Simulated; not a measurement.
# Quasiparticle gap of MgI2/MgI2 (1T bilayer), part 2 of 2

Aim: the quasiparticle gap of MgI2/MgI2 (1T bilayer), starting from PBE.

PBE, then G0W0 on it, plane waves, PAW. Known limits of the many-body steps: not at the basis limit; coarse mesh for a sheet; no spin-orbit coupling.

So far. Step 3 (Bands along the symmetry lines): The gap is indirect, with the least direct gap 0.41 eV higher.

### Step 4. The quasiparticle correction

G0W0 replaces the xc potential by the self-energy, built once from these orbitals. Only a window of levels is corrected, while the sums run over the empty bands that the input names.

This step: G0W0 on PBE, plane waves, PAW.

The input, input.yaml:

```yaml
crystal:
  lattice:
    - [4.1287612914, 0.0, 0.0]
    - [-2.0643806457, 3.5756121646, 0.0]
    - [0.0, 0.0, 43.6]
  atoms:
    - { symbol: Mg, position: [0.0, 0.0, 0.4214988166] }
    - { symbol: I, position: [0.3333333333, 0.6666666667, 0.4599594424] }
    - { symbol: I, position: [0.6666666667, 0.3333333333, 0.382969113] }
    - { symbol: Mg, position: [0.6666666667, 0.3333333333, 0.5784963122] }
    - { symbol: I, position: [0.3333333333, 0.6666666667, 0.617030887] }
    - { symbol: I, position: [0.0, 0.0, 0.5400439297] }
  periodic: [true, true, false]
kpoints:
  mp_grid: { grid: [3, 3, 1] }
hamiltonian:
  xc: pbe
scf:
  occupations: { method: fixed }
  convergence: { dr2_threshold: 1.0e-10 }
gw:
  n_empty_bands: 949
  ecut_chi: 75.0
  qp_bands: [v2, c2]
  qp_kpoints: band_edges
  screening: { model: contour_deformation }
```

Run with:

```sh
$ dft run input.yaml --threads 4 --pin off --max-ram 17510MiB --backend cpu --events-out ev --progress --plain --runs-dir out
```

Numbers of over 12 decimals in the logs are rounded to 6 here.

Log:

```text
[...]
Crystal: 6 atoms, lattice volume = 643.660 Å³
Basis set: ecut = 420 eV, 12409 PW (Γ)
Bands: 53, of which v1, the nominal top of the filled ones, is band 44 counted from 1 (43 counted from 0)
Symmetry: 6 space group operations
[...]
k-points: 3 of 9 (time reversal used)
[...]
SCF iter   1: F=—  HF=-33905.285525 eV  |F-HF|=—  |Δ(HF+E_count)|=         —  Δρ=5.60e-4  dr2=5.11e-3  ethr=1.77e-3  ⟨swp⟩=8.7  Hψ=679  notcnv=0  defer=20
[...]
SCF iter  11: F=-33905.282277 eV  HF=-33905.282277 eV  |F-HF|=3.64e-10  |Δ(HF+E_count)|=  6.69e-10  Δρ=2.50e-8  dr2=5.05e-12  ethr=1.00e-12  ⟨swp⟩=45.7  Hψ=1255  notcnv=0
SCF 1 converged in 11 iterations: F = -33905.282277 eV  dr2 = 5.05e-12
[...]
G₀W₀ screening: q 1/3
[... further progress lines ...]
[...]
SCF converged after 11 iterations
Free energy (F): -33905.282277 eV
[...]
Internal energy: -33905.282277 eV  (E = F + TS)
E sigma→0 (E₀):  -33905.282277 eV
Fermi energy:    -6.294253 eV
[...]
--- Band table (eV) ---
  k-point 0: bands = [... 40 lower, -6.3486, -6.3486, -6.2943, -6.2943, -2.3511, -1.8631 (-1.8631°), -1.4074 (-1.4074°), -1.3439 (-1.3439°), ... 5 higher]
  k-point 1: bands = [... 40 lower, -7.0504, -6.7688, -6.7286, -6.6126, -2.3106, -2.1901, -0.9642, -0.7440, ... 5 higher]
  k-point 2: bands = [... 40 lower, -7.3210, -7.1424, -7.1329, -6.9626, -1.9587, -1.9035, -0.2476, 0.0283, ... 5 higher]
  ° read free of the cell's end (the report's vacuum.weakly_bound_levels)
--- G₀W₀: contour deformation, 6 samples at zero and on the imaginary axis and 1 off it, 9 q-points, 949 empty bands' worth ---
  eigenvalues of the whole cell's RPA ε∞ on this k-mesh (on a slab, of 1 + 4πα/V) = 1.2286, 2.3194, 2.3194; static W/v taken at q = 0 is 0.515974
  gw.qp_kpoints: band_edges: 3 of 3 stored k-points solved, in 1 pass; an edge of the gap read off the rows below is read off those points alone
    ik  band        ε_KS         Σx   Σc(E_QP)       V_xc       Z   E_QP_lin       E_QP  E_QP is
     0    43     -6.2943   -17.9449     1.7681   -15.0787  0.7866    -7.4111    -7.3923  root
     0    44     -6.2943   -17.9449     1.7681   -15.0787  0.7866    -7.4111    -7.3923  root
     0    45     -2.3511    -6.7902    -3.4087   -10.8558  0.8177    -1.6888    -1.6943  root
     0    46     -1.8631    -6.7380    -3.4530   -10.9549  0.8136    -1.0910    -1.0993  root
     1    43     -6.7286   -17.5249     1.8436   -14.5343  0.7828    -7.8978    -7.8755  root
     1    44     -6.6126   -17.6281     1.8106   -14.7039  0.7846    -7.7463    -7.7262  root
     1    45     -2.3106    -6.4259    -3.4771   -10.5927  0.8061    -1.6146    -1.6209  root
     1    46     -2.1901    -6.3068    -3.5081   -10.5162  0.8055    -1.4822    -1.4889  root
     2    43     -7.1329   -16.9568     1.8604   -13.9760  0.7822    -8.2743    -8.2532  root
     2    44     -6.9626   -17.1378     1.8057   -14.2231  0.7836    -8.0920    -8.0715  root
     2    45     -1.9587    -6.7923    -3.4126   -10.8967  0.8053    -1.2605    -1.2669  root
     2    46     -1.9035    -7.0071    -3.4365   -11.1626  0.8041    -1.1775    -1.1845  root
```

It took 11 min on 4 threads of Arm Neoverse V1, shared host; peak memory 13 GiB; 42 min of CPU time.

Numbers from this step:

* bands summed: 993
* plane waves in the screening matrix: 895
* q-points in the mesh: 9
* G0W0 gap on the mesh: 5.698 eV
* k of the valence top: 0, 0, 0
* k of the conduction bottom: 0, 0, 0
* starting gap on the mesh: 3.943 eV
* Z at the valence top: 0.7866
* Z at the conduction bottom: 0.8177
* least direct G0W0 gap on the computed points: 5.698 eV

The gap on the mesh goes from 3.94 eV to 5.70 eV, a correction of +1.75 eV. Between the two edge states, bare exchange in place of the xc potential would open the gap by 6.93 eV, and correlation takes back 5.18 eV. The start differs from the 3.54 eV found before because this mesh misses an edge.

Limits: finite bands, cutoff and mesh; coarse mesh for a sheet; no spin-orbit coupling. v1 is the top filled band, c1 the lowest empty one. The levels before and after the correction (eV, zero at the valence-band top of each column):

```csv
,conduction bottom,valence top
Kohn-Sham,3.94,0.00
G0W0,5.70,0.00
```

```csv
,level,occupation,energy (eV)
Kohn-Sham,Γ v2-v1,2,0.000
Kohn-Sham,Γ c1,0,3.943
Kohn-Sham,Γ c2,0,4.431
G0W0,Γ v2-v1,2,0.000
G0W0,Γ c1,0,5.698
G0W0,Γ c2,0,6.293
```

How the two edges are built up, in eV (the quasiparticle level is the starting level plus Σx plus Σc less Vxc):

```csv
run,edge,start,Σx,Σc,Vxc,Z,QP
G0W0,valence top,-6.29,-17.94,1.77,-15.08,0.79,-7.39
G0W0,conduction bottom,-2.35,-6.79,-3.41,-10.86,0.82,-1.69
```

### Step 5. What spin-orbit coupling does to the gap

Spin-orbit coupling can split or shift the edges; a non-collinear run measures by how much.

This step: DFT, PBE with spin-orbit coupling, plane waves, PAW.

input.yaml, the sections that differ from step 4:

```yaml
kpoints:
  mp_grid: { grid: [6, 6, 1] }
  band_path:
    path: [[0.0, 0.0, 0.0], [0.5, 0.0, 0.0], [0.3333333333, 0.3333333333, 0.0]]
    npoints: 1
scf:
  occupations: { method: fixed }
  n_extra_bands: 12
magnetization:
  noncollinear: true
  spin_orbit: true
output:
  eigenvalues: true
  forces: true
  stress: true
  write_density: true
  write_potential: true
  elf: true
  volumetric_format: npy
# crystal, hamiltonian: as in step 4
# gw: removed
```

Log:

```text
[...]
non-collinear run that drives no moment, with spin-orbit: no starting moment large enough to seed its density (crystal.atoms[].spin), no starting occupations that ask for one, no magnetisation constraint and no magnetic field, so the semilocal B_xc is pinned to zero
Crystal: 6 atoms, lattice volume = 643.660 Å³
Basis set: ecut = 420 eV, 12409 PW (Γ), exchange–correlation on 60×60×600 points (8 copies of the dense FFT grid, shifted against one another)
Bands: 100, of which v1, the nominal top of the filled ones, is band 88 counted from 1 (87 counted from 0)
Symmetry: 6 space group operations + 6 with time reversal
[...]
k-points: 7 of 36 (time reversal used)
Projection manifold: j_resolved (fully-relativistic pseudo-atomic orbitals)
[...]
SCF iter   1: F=—  HF=-33918.050583 eV  |F-HF|=—  |Δ(HF+E_count)|=         —  Δρ=9.38e-3  dr2=1.06e0  dr2_m=0.00e0 (ungated)  ethr=1.23e-3  |M|=0.00e0 ∫|m|=0.00e0 μB  |m|>n=0.0e0 m-floor=0.0e0 τ_xc=0.0e0  β_m=0.30  ⟨swp⟩=2.0  Hψ=3897  notcnv=0  defer=56
[...]
spin=Noncollinear: Resta preconditioning applied to the charge; magnetization (m_x, m_y, m_z) channels mix plain (no charge-response kernel on spin).
SCF iter   2: F=—  HF=-33917.851684 eV  |F-HF|=—  |Δ(HF+E_count)|=   1.99e-1  Δρ=6.38e-3  dr2=4.10e-1  dr2_m=0.00e0 (ungated)  ethr=1.20e-3  |M|=0.00e0 ∫|m|=0.00e0 μB  |m|>n=0.0e0 m-floor=0.0e0 τ_xc=0.0e0  β_m=0.54  ⟨swp⟩=3.3  Hψ=728  notcnv=0  defer=56
[...]
site 1: m = (+0.0000, +0.0000, +0.0000) μB, |m| = 0.0000 μB  (R = 1.20 Å)
  site 2: m = (+0.0000, +0.0000, +0.0000) μB, |m| = 0.0000 μB  (R = 1.20 Å)
  site 3: m = (+0.0000, +0.0000, +0.0000) μB, |m| = 0.0000 μB  (R = 1.20 Å)
  site 4: m = (+0.0000, +0.0000, +0.0000) μB, |m| = 0.0000 μB  (R = 1.20 Å)
  site 5: m = (+0.0000, +0.0000, +0.0000) μB, |m| = 0.0000 μB  (R = 1.20 Å)
Free energy (F): -33917.787065 eV
[...]
Internal energy: -33917.787065 eV  (E = F + TS)
E sigma→0 (E₀):  -33917.787065 eV
Fermi energy:    -5.960488 eV
[...]
--- Forces (eV/Å), atoms counted from 1 ---
  atom   1  Mg     0.00000000     0.00000000    -0.02640333
  atom   2  I      0.00000000     0.00000000     0.00491482
  atom   3  I      0.00000000     0.00000000    -0.11405067
  atom   4  Mg     0.00000000     0.00000000     0.02627414
  atom   5  I      0.00000000     0.00000000     0.11418251
  atom   6  I      0.00000000     0.00000000    -0.00491981
  max |Σ_I F_I| component: 2.33e-6 eV/Å
--- 2D stress c σ (N/m, compression-positive) ---
        2.039309       0.000000       0.000000
        0.000000       2.039309       0.000000
        0.000000       0.000000       0.000000
  P = ½ c Tr σ = 2.0393 N/m
--- Band table (eV; the first three rows and the last of 7) ---
  k-point 0: bands = [... 84 lower, -6.0173, -6.0173, -5.9605, -5.9605, -2.3583, -2.3583, -1.8694 (-1.8694°), -1.8694 (-1.8694°), ... 8 higher]
  k-point 1: bands = [... 84 lower, -6.3280, -6.3147, -6.1640, -6.1582, -1.6204 (-1.6204°), -1.6154 (-1.6154°), -1.4999 (-1.4999°), -1.4954 (-1.4954°), ... 8 higher]
  k-point 2: bands = [... 84 lower, -6.5727, -6.5603, -6.3958, -6.3911, -2.3193, -2.3079, -2.2006, -2.1878, ... 8 higher]
  k-point 6: bands = [... 84 lower, -7.0504, -7.0267, -6.9576, -6.9091, -1.9739, -1.9734, -1.9142, -1.9037, ... 8 higher]
  ° read free of the cell's end (the report's vacuum.weakly_bound_levels)
[key lines of the parts left out:]
SCF converged after 9 iterations
Magnetization: |M| = 0.0000 μB,  M = (+0.0000, +0.0000, +0.0000) μB
```

Run time: 88 s. Hardware: 4 threads; peak memory 4.1 GiB.

This step gave:

| Item | Value |
| --- | --- |
| gap | 3.189 eV |
| valence top at | Γ |
| conduction bottom at | M |
| least direct gap | 3.602 eV |
| cell height | 43.6 Å |
| thickness between outer atoms | 10.21 Å |
| ionisation potential (top face) | 5.964 eV |
| electron affinity (top face) | 2.774 eV |

The gap stands −0.36 eV against PBE.

With spin-orbit coupling the PBE gap goes from 3.545 eV to 3.189 eV, a change of −0.356 eV, read at the same corners and edge points and on the mesh. Added to the G0W0 gap, 5.698 eV, it gives 5.342 eV.

### Step 6. Summary of results

| Property | Result |
| --- | --- |
| PBE gap | 3.54 eV, indirect |
| G0W0 gap on the mesh | 5.70 eV, from k = Γ to k = Γ |
| with the spin-orbit change | 5.34 eV |
| GW settings | 3×3×1 mesh, 949 empty bands, screening to 75 eV |
| known limits | not at the basis limit; coarse mesh for a sheet |

What this shows: The starting gap on the GW mesh lies 0.40 eV above that of the first step, which used other files or more points, so the gap over the zone is lower by roughly that much. The correction moves the gap on the mesh from 3.94 eV to 5.70 eV (+1.75 eV): the valence edge shifts by −1.10 eV and the conduction edge by +0.66 eV on the run's own scale; in a sheet such absolute shifts are far from their band limit. Z is 0.79 and 0.82 at the edges, as usual for well-defined quasiparticles. The GW step took 11 min, about 31 times the 21 s of the PBE step. The run is at finite bands, cutoff and mesh; with a second rung (427 bands and 41 eV gave 5.51 eV, 993 bands and 75 eV 5.70 eV), a line in one over the bands estimates the limit at 5.84 eV on this mesh. The mesh in the plane is coarse for a sheet; gap and any exciton binding can still move on denser ones.

[Paths, hosts, dates, memory and timing lines, banners, echoed tables and standing remarks are left out of the program output.]

[Logs are printed without paths, hosts, clocks, repeated set-up lines and the standing remarks that a program may print on its own settings, such as how far it seeks lower states.]

[Runs of the session that timed out or met a known fault of the program may be left out.]

[Cells called generated may have been cut or substituted from an entry of the Crystallography Open Database or the Materials Project.]

[Hosts, paths, dates, database ids (printed as entryN), source tags and the programs' standing remarks are cut or masked in the printed files.]
